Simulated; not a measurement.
## Finding the fault: random alloy of the diamond Si-Ge line, x = 0.25 (64 atoms)

Program: an electronic-structure code. The cell: 48 Si and 16 Ge.

Input file input.yaml:

```yaml
crystal:
  lattice:
    - [11.0835, 0.0, 0.0]
    - [0.0, 11.0835, 0.0]
    - [0.0, 0.0, 11.0835]
  atoms:
    - { symbol: Si, position: [0.99925, 0.9999, 0.99615] }
    - { symbol: Ge, position: [0.12796, 0.12176, 0.12348] }
    - { symbol: Ge, position: [0.00091, 0.24775, 0.24809] }
    - { symbol: Si, position: [0.12336, 0.376, 0.37914] }
    - { symbol: Si, position: [0.25007, 0.99798, 0.25097] }
    - { symbol: Ge, position: [0.37392, 0.12497, 0.37712] }
    - { symbol: Si, position: [0.24865, 0.25002, 0.99842] }
    - { symbol: Ge, position: [0.37472, 0.37546, 0.12322] }
    - { symbol: Si, position: [0.99939, 0.99957, 0.49885] }
    - { symbol: Ge, position: [0.12286, 0.12244, 0.62472] }
    - { symbol: Si, position: [0.99951, 0.25403, 0.74561] }
    - { symbol: Si, position: [0.1252, 0.37567, 0.87745] }
    - { symbol: Si, position: [0.25091, 0.99848, 0.75] }
    - { symbol: Si, position: [0.37598, 0.12443, 0.87639] }
    - { symbol: Ge, position: [0.24663, 0.25312, 0.50265] }
    - { symbol: Ge, position: [0.37439, 0.3761, 0.62509] }
    - { symbol: Ge, position: [0.9985, 0.50016, 0.00181] }
    - { symbol: Si, position: [0.12431, 0.62432, 0.12487] }
    [... 40 atom lines left out ...]
    - { symbol: Si, position: [0.49934, 0.74842, 0.75072] }
    - { symbol: Si, position: [0.62443, 0.87393, 0.87707] }
    - { symbol: Si, position: [0.75241, 0.50055, 0.74918] }
    - { symbol: Si, position: [0.87593, 0.6265, 0.87614] }
    - { symbol: Si, position: [0.74738, 0.74939, 0.50065] }
    - { symbol: Si, position: [0.87612, 0.87673, 0.62637] }
kpoints:
  mp_grid: { grid: [1, 1, 1] }
hamiltonian:
  xc: pbe
scf:
  occupations: { method: fixed }
  max_iter: 75
output:
  forces: true
magnetization:
  spin_polarized: 2.5
```

On the command line:

```console
dft run input.yaml --threads 8 --pin off --max-ram 15872MiB --backend cpu --events-out ev --progress --plain --runs-dir out
```

The program printed:

```text
Error: YAML parse error: error: line 81 column 19: invalid boolean (strict mode expects true/false)
  --> <input>:81:19
   |
79 |   forces: true
80 | magnetization:
81 |   spin_polarized: 2.5
   |                   ^ invalid boolean (strict mode expects true/false)
```

Wall time 0.03 s (8 threads of AMD EPYC 7B13 (Zen 3), shared host); peak memory 0.029 GiB.

**Question.** What is wrong with this input, and how is it mended?

A value that the key doesn't take: magnetization.spin_polarized = 2.5.

The fix is to take out magnetization.spin_polarized.

The program refused it before any cycle.

[Logs are printed without paths, hosts, clocks, repeated set-up lines and the standing remarks that a program may print on its own settings, such as how far it seeks lower states.]

[Hosts, paths, dates, database ids (printed as entryN), source tags and the programs' standing remarks are cut or masked in the printed files.]
